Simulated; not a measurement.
# Simulated STM of 2H-WS2, 2 layers, AA

What would an STM show on 2H-WS2, 2 layers, AA at several biases?

Main program and level: unnamed code; plane-wave DFT, PBE-D3(BJ), built-in PAW, in the first sound run; inputs show where later runs differ.

Report form: the programs' logs are mostly left out.

### Step 1. Starting point

The cell holds 6 atoms: 4 S and 2 W. Cell: a = 3.180 Å, b = 3.180 Å, c = 50.951 Å, α = 90.0°, β = 90.0°, γ = 120.0°. Vacuum lies along c.

### Step 2. Relaxing the slab

The starting cell is a guess, so the in-plane lattice and the atoms are relaxed first, with the slab cut off from its images along the normal.

Contents of input.yaml:

```yaml
crystal:
  lattice:
    - [3.18, 0.0, 0.0]
    - [-1.59, 2.753960784, 0.0]
    - [0.0, 0.0, 50.9512404664]
  atoms:
    - { symbol: S, position: [0.3333333333, 0.6666666667, 0.4023454544] }
    - { symbol: W, position: [0.0, 0.0, 0.4364527716] }
    - { symbol: S, position: [0.3333333333, 0.6666666667, 0.4705600887] }
    - { symbol: S, position: [0.3333333333, 0.6666666667, 0.5294399113] }
    - { symbol: W, position: [0.0, 0.0, 0.5635472284] }
    - { symbol: S, position: [0.3333333333, 0.6666666667, 0.5976545456] }
  periodic: [true, true, false]
kpoints:
  mp_grid: { grid: [10, 10, 1] }
hamiltonian:
  xc: pbe
  dispersion: d3bj
scf:
  occupations: { method: fermi_dirac, width: 0.05 }
  convergence: { dr2_threshold: 1.0e-09 }
relax:
  f_tol: 0.015
  max_steps: 90
  cell: {}
output:
  write_potential: true
  write_density: true
  volumetric_format: npy
```

Run with:

```console
dft run input.yaml --threads 4 --pin off --max-ram 6144MiB --backend cpu --events-out ev --progress --plain --runs-dir out
```

Wall time 34 s (4 threads of Arm Neoverse V2, shared host); peak memory 0.96 GiB.

Relaxation path:

```csv
step,energy less that of the first step (eV),largest force component (eV/Å),volume (Å³)
1,0.0000,3.0763,446.21
2,-1.0679,0.2749,442.27
3,-1.0736,0.2217,440.65
4,-1.0821,0.0495,440.38
5,-1.0824,0.0206,439.80
6,-1.0824,0.0051,439.79
7*,-1.0822,0.0051,439.79
```

Relaxation steps marked * repeat the geometry before them on a plane-wave basis chosen anew for their cell, so energy and pressure can jump there.

Forces are held to the 12 operations that the run works with; a distortion that breaks them can't arise in this run.

```csv
cell as run,before,after,change
a (Å),3.180,3.157,-0.7 %
b (Å),3.180,3.157,-0.7 %
```

The atoms that moved most (Å, along periodic axes as changes of fractional coordinates times the final cell, across vacuum about the mean position):

```csv
atom,dx,dy,dz,length
S4,0.000,0.000,0.260,0.260
S3,0.000,0.000,-0.260,0.260
W5,0.000,0.000,0.097,0.097
W2,0.000,0.000,-0.097,0.097
S6,0.000,0.000,-0.064,0.064
S1,0.000,0.000,0.064,0.064
```

Final coordinates:

```xyz
6
Lattice="3.1570 0.0000 0.0000 -1.5785 2.7341 0.0000 0.0000 0.0000 50.9512" Properties=species:S:1:pos:R:3
S     0.0000    1.8227   20.5642
W     0.0000    0.0000   22.1409
S     0.0000    1.8227   23.7160
S     0.0000    1.8227   27.2353
W     0.0000    0.0000   28.8104
S     0.0000    1.8227   30.3870
```

The lattice constant a goes from 3.180 to 3.157 Å.

### Step 3. Images and spectra

This step: plane-wave DFT, PBE-D3(BJ), built-in PAW; Tersoff-Hamann images.

In the Tersoff-Hamann model the current follows the density of the states between the Fermi level and the bias, at the tip's place. That density is a faint tail, so the mesh is dense, empty bands are added and converged tightly, and narrow windows give the spectrum.

The cell differs from the one that the last finished run ended in (c 50.951 → 26.823 Å).

Contents of input.yaml:

```yaml
crystal:
  lattice:
    - [3.1570459189, 0.0, 0.0]
    - [-1.5785229595, 2.7340819667, 0.0]
    - [0.0, 0.0, 26.8227445016]
  atoms:
    - { symbol: S, position: [0.3333333333, 0.6666666667, 0.3168952379] }
    - { symbol: W, position: [0.0, 0.0, 0.375674692] }
    - { symbol: S, position: [0.3333333333, 0.6666666667, 0.4343968288] }
    - { symbol: S, position: [0.3333333333, 0.6666666667, 0.5656031712] }
    - { symbol: W, position: [0.0, 0.0, 0.624325308] }
    - { symbol: S, position: [0.3333333333, 0.6666666667, 0.6831047621] }
kpoints:
  mp_grid: { grid: [24, 24, 1] }
hamiltonian:
  xc: pbe
  dispersion: d3bj
scf:
  occupations: { method: fermi_dirac, width: 0.05 }
  convergence: { dr2_threshold: 1.0e-09 }
  n_extra_bands: 13
efield:
  axis: 3
  dipole_correction: true
  ramp_position: 0.97
  ramp_width: 0.06
output:
  band_densities:
    - { e_range: [-0.8, 0] }
    - { e_range: [-2.0, 0] }
    - { e_range: [-3.0, 0] }
    - { e_range: [0, 0.8] }
    - { e_range: [0, 2.0] }
    - { e_range: [0, 3.0] }
    - { e_range: [-3.0, -2.8] }
    - { e_range: [-2.8, -2.6] }
    - { e_range: [-2.6, -2.4] }
    - { e_range: [-2.4, -2.2] }
    - { e_range: [-2.2, -2.0] }
    - { e_range: [-2.0, -1.8] }
    - { e_range: [-1.8, -1.6] }
    - { e_range: [-1.6, -1.4] }
    - { e_range: [-1.4, -1.2] }
    - { e_range: [-1.2, -1.0] }
    - { e_range: [-1.0, -0.8] }
    - { e_range: [-0.8, -0.6] }
    - { e_range: [-0.6, -0.4] }
    - { e_range: [-0.4, -0.2] }
    - { e_range: [-0.2, 0.0] }
    - { e_range: [0.0, 0.2] }
    - { e_range: [0.2, 0.4] }
    - { e_range: [0.4, 0.6] }
    - { e_range: [0.6, 0.8] }
    - { e_range: [0.8, 1.0] }
    - { e_range: [1.0, 1.2] }
    - { e_range: [1.2, 1.4] }
    - { e_range: [1.4, 1.6] }
    - { e_range: [1.6, 1.8] }
    - { e_range: [1.8, 2.0] }
    - { e_range: [2.0, 2.2] }
    - { e_range: [2.2, 2.4] }
    - { e_range: [2.4, 2.6] }
    - { e_range: [2.6, 2.8] }
    - { e_range: [2.8, 3.0] }
  band_residual_tolerance: 0.0001
  dos: { projected: true, e_range: [-5, 4] }
  write_potential: true
  write_density: true
  volumetric_format: npy
```

It took 18 s on 4 threads; peak memory 1.1 GiB; 68 s of CPU time.

This step gave:

```
dipole along the normal : 2.16e-7 e·Å
decay constant at -2 V  : 1.280 Å⁻¹
decay constant at -3 V  : 1.370 Å⁻¹
decay constant at +2 V  : 1.010 Å⁻¹
decay constant at +3 V  : 1.028 Å⁻¹
```

Tip height over the top atom over a1 and a2. Constant current at the density 1.213e-03 e/Å^3, sample bias +2 V.

Ten even steps from '0' (2.458 Å) to '9' (2.542 Å):
```
001223456677776654322100
012245567778777655422100
122456678888887665422100
224567788999887765422111
235677899999987765322112
345678999999987654322222
456789999999987654322223
567889999999887654322234
567899999999876543322334
677899999998776543222345
678899999988765433223345
677889998877654432223445
677888888776544322223445
667777777665443222223445
566677666554432222223445
555666555443322212223344
445555444333222222223334
334443333322222222222333
222222222222222222222222
222222222223333333222222
111111222333444433322211
000011223344444443322110
000012234455555544322100
000122345566666554322100
```
Columns: a1 from 0 to 0.958; rows upwards: a2 from 0 to 0.958.

Tip height over the top atom over a1 and a2. Constant current at the density 1.985e-03 e/Å^3, sample bias +3 V.

Values in Å, 12 rows by 16 columns, each cell a mean:
```
2.435 2.444 2.462 2.477 2.494 2.506 2.515 2.519 2.518 2.513 2.502 2.490 2.472 2.456 2.440 2.433
2.454 2.465 2.480 2.492 2.503 2.510 2.514 2.514 2.512 2.506 2.496 2.485 2.470 2.458 2.448 2.447
2.478 2.487 2.497 2.503 2.508 2.509 2.510 2.510 2.508 2.504 2.497 2.488 2.478 2.470 2.467 2.469
2.500 2.505 2.509 2.510 2.509 2.509 2.509 2.509 2.510 2.508 2.504 2.499 2.491 2.489 2.489 2.493
2.515 2.516 2.514 2.512 2.509 2.509 2.511 2.513 2.516 2.516 2.513 2.510 2.507 2.506 2.509 2.512
2.521 2.518 2.514 2.510 2.509 2.510 2.514 2.518 2.522 2.522 2.522 2.520 2.520 2.520 2.522 2.522
2.518 2.513 2.507 2.505 2.505 2.509 2.515 2.520 2.524 2.526 2.526 2.526 2.526 2.526 2.525 2.523
2.506 2.500 2.495 2.495 2.498 2.504 2.512 2.518 2.524 2.527 2.529 2.529 2.527 2.525 2.520 2.514
2.486 2.480 2.477 2.480 2.487 2.496 2.507 2.516 2.523 2.526 2.528 2.527 2.522 2.516 2.506 2.497
2.462 2.457 2.459 2.465 2.478 2.490 2.505 2.515 2.524 2.527 2.526 2.522 2.511 2.500 2.485 2.473
2.440 2.439 2.447 2.458 2.476 2.491 2.508 2.517 2.524 2.525 2.520 2.512 2.496 2.482 2.463 2.450
2.429 2.433 2.448 2.463 2.483 2.498 2.513 2.520 2.523 2.520 2.512 2.500 2.482 2.465 2.446 2.434
```
Columns: a1 from 0 to 0.958; rows upwards: a2 from 0 to 0.958.

Tip height over the top atom over a1 and a2. Constant current at the density 1.880e-04 e/Å^3, sample bias -2 V.

Ten even steps from '_' (2.16 Å) to '@' (2.68 Å):
```
____..--==++++**################**++++==--..____
....::==++****####%%%%%%%%%%####****++==::....__
::--==++****##%%%%%%%%%%%%%%%%##****++==--::....
--==++****##%%%%@@@@@@@@@@%%%%##****++==--::::::
==++****##%%%%@@@@@@@@@@@@%%%%##****++==--::::--
++++**##%%%%@@@@@@@@@@@@@@%%%%##**++++==------==
++**##%%%%@@@@@@@@@@@@@@@@%%%%##**++====----====
**####%%@@@@@@@@@@@@@@@@@@%%####**++==========++
**##%%%%@@@@@@@@@@@@@@@@%%%%##****++========++**
####%%%%@@@@@@@@@@@@@@%%%%####**++++======++++**
####%%%%@@@@@@@@@@@@%%%%####****++++====++++****
####%%%%@@@@@@@@@@%%%%####****++++======++++****
####%%%%%%%%%%%%%%%%####****++++++====++++++****
######%%%%%%%%%%######****++++++======++++++****
**################******++++++========++++++****
********************++++++++==========++++++++**
++++********++++++++++++================++++++++
++++++++++++++==================================
==========================++++++++==============
----::----------======++++++++++++++======------
::....::::::----====++++++++++++++++====----::::
..__....::::--====++++**********++++====--::::..
______..::--====++****************++====--::..__
____..::--==++++****##########****++++==--::..__
```
Columns: a1 from 0 to 0.958; rows upwards: a2 from 0 to 0.958.

Tip height over the top atom over a1 and a2. Constant current at the density 8.725e-06 e/Å^3, sample bias -3 V.

Ten even steps from '0' (3.93 Å) to '9' (4.07 Å):
```
000123455666666554321000
001234566777776654321000
112345677888877654321100
123456778888877654321111
234567889999887654322112
345678899999887654322222
456778999999877654322223
456789999999876544332334
567889999998876544333344
667889999988766543333345
667889999887665443333445
667888888876654433333445
667778877766554433334455
666777776665444333334445
556666665554443333334445
455555554444333333333444
444444444433333333333344
333333333333333333333333
222222223333333333333322
111112222333344433332222
100111223334444443332211
000011223444454444322110
000012234455555544322100
000112344566666544321100
```
Columns: a1 from 0 to 0.958; rows upwards: a2 from 0 to 0.958.

The density is 0 e/Å³ all over the map of a1 and a2.

Table of local density of states 4 A over the top atom by energy, zero at the Fermi level of the run, which the smearing sets inside the gap; values in e/(Å³ eV):

```csv
energy (eV),mean over the cell,over S (atom 6),over W (atom 5)
-2.90,2.6e-6,4.6e-6,1.2e-6
-2.70,3.2e-6,4.7e-6,2.2e-6
-2.50,4.7e-6,5.9e-6,4.0e-6
-2.30,5.0e-6,6.0e-6,4.4e-6
-2.10,7.2e-6,8.4e-6,6.3e-6
-1.90,1.7e-6,2.4e-6,1.1e-6
-1.70,2.2e-6,2.7e-6,1.7e-6
-1.50,4.0e-6,4.5e-6,3.5e-6
-1.30,8.1e-6,8.6e-6,7.7e-6
-1.10,1.3e-6,1.4e-6,1.2e-6
-0.90,3.6e-6,3.9e-6,3.5e-6
-0.70,0,0,0
-0.50,0,0,0
-0.30,0,0,0
-0.10,0,0,0
0.10,0,0,0
0.30,0,0,0
0.50,0,0,0
0.70,0,0,0
0.90,1.2e-5,1.2e-5,1.2e-5
1.10,3.9e-5,3.9e-5,3.8e-5
1.30,4.1e-5,4.2e-5,4.0e-5
1.50,7.4e-5,7.4e-5,7.3e-5
1.70,8.3e-5,8.3e-5,8.3e-5
1.90,7.0e-5,7.0e-5,7.2e-5
2.10,3.9e-5,3.8e-5,4.0e-5
2.30,2.9e-5,2.6e-5,2.8e-5
2.50,3.8e-5,3.4e-5,3.3e-5
2.70,3.1e-5,3.1e-5,2.8e-5
2.90,2.6e-5,2.7e-5,2.8e-5
```

States from -2 to 0 eV. Planar mean of the window's density against height over the top atom:

```csv
height over the top atom (Å),planar mean of the window's density (e/Å³)
1.50,0.00242
1.75,0.00127
2.00,6.7e-4
2.25,3.5e-4
2.50,1.9e-4
2.75,1.0e-4
3.00,5.3e-5
3.25,2.8e-5
3.50,1.5e-5
3.75,7.9e-6
4.00,4.2e-6
4.25,2.2e-6
4.50,1.2e-6
4.75,6.1e-7
5.00,3.2e-7
5.25,1.7e-7
5.50,8.8e-8
5.75,4.7e-8
6.00,2.5e-8
6.25,1.3e-8
6.50,6.9e-9
6.75,3.6e-9
```

Projected DOS per atom over height of the atomic layer and energy from the Fermi level. Layers: S W S S W S from below.

Ten even steps from '0' (0.00 states/eV) to '9' (2.64 states/eV), each cell a mean:
```
131131
121121
131131
161161
182281
292292
151151
010010
000000
000000
000000
000000
010010
141141
151151
212212
424424
434434
222222
121121
444444
111111
```
Columns: height of the atomic layer (Å) from 8.5 to 18.3 (not evenly spaced); rows upwards: energy from the Fermi level (eV) from -4.97 to 3.92.

Band density in the ca plane at fractional y = 0.667, with atoms of S within 0.2 Å of it.

Values in Å⁻³, 5 rows by 16 columns, each cell a mean:
```
0.00 0.00 0.00 0.00 0.00 0.00 0.00 0.01 0.09 0.06 0.01 0.00 0.00 0.01 0.02 0.12
0.00 0.00 0.00 0.00 0.00 0.00 0.01 0.02 0.06 0.05 0.02 0.01 0.00 0.02 0.02 0.08
0.00 0.00 0.00 0.00 0.00 0.00 0.04 0.04 0.02 0.02 0.05 0.04 0.01 0.06 0.03 0.02
0.00 0.00 0.00 0.00 0.00 0.00 0.05 0.03 0.01 0.02 0.04 0.05 0.01 0.06 0.02 0.01
0.00 0.00 0.00 0.00 0.00 0.00 0.02 0.03 0.04 0.04 0.04 0.02 0.00 0.03 0.03 0.06
```
Columns run along c (16.0 Å, from fractional 0.05 to 0.64 of the cell), rows up along a (3.2 Å). Atoms in or near the plane, at fractional coordinates: S at (0.32, 0.33), S at (0.43, 0.33), S at (0.57, 0.33).

Band density in the ca plane at fractional y = 0.667, with atoms of S within 0.2 Å of it.

Ten steps, logarithmic in the rise over the least value, from '0' (0.00 Å⁻³) to '9' (0.33 Å⁻³), each cell a mean:
```
00000000000000012334556798655432111234556788
00000000000000011234556798655432111234455788
00000000000000013466776787677664322456776777
00000000000000124688887666788887434688887666
00000000000000135898687535787898535799688644
00000000000000136898687535786898535799578634
00000000000000135788887656788887534689887655
00000000000000023567776777677765322467777777
```
Columns run along c (16.0 Å, from fractional 0.05 to 0.64 of the cell), rows up along a (3.2 Å). Atoms in or near the plane, at fractional coordinates: S at (0.32, 0.33), S at (0.43, 0.33), S at (0.57, 0.33).

Band density in the ca plane at fractional y = 0.667, with atoms of S within 0.2 Å of it.

Ten steps, logarithmic in the rise over the least value, from '0' (0.00 Å⁻³) to '9' (0.31 Å⁻³), each cell a mean:
```
00000000000000112344456899754443222334456899
00000000000000112334456899754433222334456899
00000000000000123456655798556654323456655788
00000000000000123568764566467875333467864566
00000000000000123566664343356665333466664344
00000000000000123566564343355665333466554343
00000000000000123568764565467875333467874566
00000000000000123456655787556654323456655788
```
Columns run along c (16.0 Å, from fractional 0.05 to 0.64 of the cell), rows up along a (3.2 Å). Atoms in or near the plane, at fractional coordinates: S at (0.32, 0.33), S at (0.43, 0.33), S at (0.57, 0.33).

Over the biases and setpoints the corrugation runs from 0.0063 to 0.64 Å.

### Step 4. Another functional: hamiltonian.xc = "rpbe"

This step: plane-wave DFT, RPBE, built-in PAW; Tersoff-Hamann images, but for the change named below.

The geometry is kept and the functional is RPBE; other changes against the main runs: but for the change named below files and no dispersion term, which doesn't act on the electrons.

input.yaml, the sections that differ from step 3:

```yaml
hamiltonian:
  xc: rpbe
output:
  band_densities: [{ e_range: [-2.0, 0] }, { e_range: [0, 2.0] }]
  write_potential: true
  write_density: true
  volumetric_format: npy
# crystal, kpoints, scf, efield: as in step 3
```

Elapsed: 16 s, on 4 threads; peak memory 1.1 GiB.

This step gave:

| Property | Result |
| --- | --- |
| dipole along the normal | -2.09e-6 e·Å |
| decay constant at -2 V | 1.266 Å⁻¹ |
| decay constant at +2 V | 0.9912 Å⁻¹ |

Tip height over the top atom over a1 and a2. Constant current at the density 1.973e-04 e/Å^3, sample bias -2 V.

Ten even steps from '_' (2.14 Å) to '@' (2.69 Å):
```
____::--==++++**######%%%%######**++++==--::____
..::--==++****####%%%%%%%%%%####****++==--::..__
::--==++****##%%%%%%%%%%%%%%%%##****++==--::....
--==++****##%%%%@@@@@@@@@@%%%%##****++==--::::::
==++****##%%%%@@@@@@@@@@@@%%%%##****++==--::::--
++++**##%%%%@@@@@@@@@@@@@@%%%%##**++++==------==
++**##%%%%@@@@@@@@@@@@@@@@%%%%##**++++========++
**####%%@@@@@@@@@@@@@@@@@@%%####**++++======++++
**##%%%%@@@@@@@@@@@@@@@@%%%%##****++========++**
####%%%%@@@@@@@@@@@@@@%%%%####**++++======++++**
##%%%%%%@@@@@@@@@@@@%%%%%%##****++++====++++****
##%%%%%%@@@@@@@@@@%%%%%%##****++++======++++****
####%%%%%%%%%%%%%%%%####****++++++====++++++****
######%%%%%%%%%%######****++++++======++++++****
**################******++++++========++++++****
********************++++++++==========++++++++**
++++********++++++++++++================++++++++
++++++++++++++++++==========================++++
==========================++++++++==============
--------------========++++++++++++++========----
::::::::::::--======++++++++++++++++======--::::
..__....::::--==++++++**********++++++==--::::..
______..::--==++++****************++++==--::..__
____..::--==++++****##########****++++==--::..__
```
Columns: a1 from 0 to 0.958; rows upwards: a2 from 0 to 0.958.

Tip height over the top atom over a1 and a2. Constant current at the density 1.302e-03 e/Å^3, sample bias +2 V.

Values in Å, 12 rows by 16 columns, each cell a mean:
```
2.460 2.468 2.481 2.493 2.507 2.515 2.522 2.525 2.524 2.520 2.512 2.503 2.489 2.477 2.464 2.459
2.473 2.484 2.501 2.512 2.524 2.531 2.535 2.536 2.532 2.527 2.516 2.505 2.489 2.477 2.467 2.466
2.489 2.502 2.517 2.527 2.537 2.541 2.542 2.541 2.536 2.529 2.516 2.504 2.488 2.478 2.473 2.477
2.503 2.516 2.529 2.537 2.543 2.545 2.545 2.541 2.534 2.525 2.511 2.499 2.485 2.478 2.480 2.489
2.513 2.524 2.535 2.540 2.544 2.544 2.541 2.537 2.528 2.517 2.502 2.490 2.480 2.479 2.486 2.498
2.517 2.526 2.534 2.538 2.539 2.538 2.534 2.527 2.516 2.504 2.490 2.481 2.476 2.480 2.491 2.503
2.515 2.521 2.527 2.530 2.529 2.526 2.519 2.512 2.499 2.489 2.477 2.472 2.473 2.480 2.493 2.503
2.507 2.512 2.515 2.515 2.513 2.509 2.501 2.494 2.483 2.475 2.469 2.468 2.473 2.479 2.491 2.499
2.494 2.496 2.497 2.496 2.494 2.491 2.485 2.480 2.474 2.471 2.470 2.470 2.474 2.479 2.485 2.490
2.478 2.479 2.479 2.479 2.479 2.479 2.479 2.479 2.479 2.479 2.478 2.478 2.478 2.478 2.478 2.478
2.464 2.463 2.466 2.470 2.476 2.482 2.487 2.491 2.494 2.494 2.492 2.488 2.483 2.478 2.471 2.467
2.457 2.459 2.467 2.476 2.488 2.496 2.505 2.509 2.510 2.509 2.504 2.497 2.487 2.477 2.466 2.459
```
Columns: a1 from 0 to 0.958; rows upwards: a2 from 0 to 0.958.

The gap is 1.69 eV.

(Part 1 of 2 ends here.)

[Logs are printed without paths, hosts, clocks, repeated set-up lines and the standing remarks that a program may print on its own settings, such as how far it seeks lower states.]

[Hosts, paths, dates, database ids (printed as entryN), source tags and the programs' standing remarks are cut or masked in the printed files.]
